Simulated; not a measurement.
**What do other settings change for rock-salt NbC, an end member of the NbC–TaC series (64 atoms)?**

The cell holds 64 atoms: 32 Nb and 32 C. Its edges and angles: a = 8.940 Å, b = 8.940 Å, c = 8.940 Å, α = 90.0°, β = 90.0°, γ = 90.0°. It derives from NbC (rock-salt), repeated 2×2×2. Rock-salt NbC, 2 x 2 x 2 conventional cells, 0 of 32 Nb sites given to Ta at random (x = 0.000), lattice by Vegard's rule (a = 4.47 Å); every coordinate displaced by a Gaussian of 0.05 Å.

Geometry: as built.

Reference run: Kohn-Sham DFT, PBE, PAW (set soft_2), plane waves, cutoff 420 eV, k-mesh 2×2×2, gaussian smearing of 0.05 eV.

```
r.m.s. force component                           : 0.7019 eV/Å
pressure                                         : 5.492 GPa
spacing of highest filled and lowest empty level : 0.0079 eV
SCF cycles                                       : 7
time                                             : 86 s on 4 threads of Arm Neoverse V2, shared host
```

**Question.** The same geometry is run again with each of these changes. How far do the results move, and how long does each run take?
- functional RPBE
- norm-conserving potentials (1116 eV)
- functional revPBE
- dispersion D3(BJ)+ATM

Each row is set against the plane-wave reference (Kohn-Sham DFT, PBE, PAW (set soft_2), plane waves; r.m.s. force component 0.702 eV/Å). Times are for 4 threads of Arm Neoverse V2, shared host. The reference's time includes grids, which some other runs skip.

```csv
run,"Δ force, r.m.s. (meV/Å)",share of r.m.s. force (%),Δ pressure (GPa),cycles,time,host memory (GiB)
reference,-,-,-,7,86 s,5.1
functional RPBE,7.00,0.998,3.80,7,81 s,5.1
norm-conserving potentials (1116 eV),1.02,0.146,0.0206,11,6.1 min,6.7
functional revPBE,5.29,0.754,2.77,7,78 s,5.1
dispersion D3(BJ)+ATM,1.20,0.171,-5.96,7,80 s,5.1
```

Among the changes of functional, dispersion, potentials or spin set against this reference, functional RPBE moves the forces most, by 7.0 meV/Å r.m.s. (1.00 %). 

[Logs are printed without paths, hosts, clocks, repeated set-up lines and the standing remarks that a program may print on its own settings, such as how far it seeks lower states.]

[Hosts, paths, dates, database ids (printed as entryN), source tags and the programs' standing remarks are cut or masked in the printed files.]
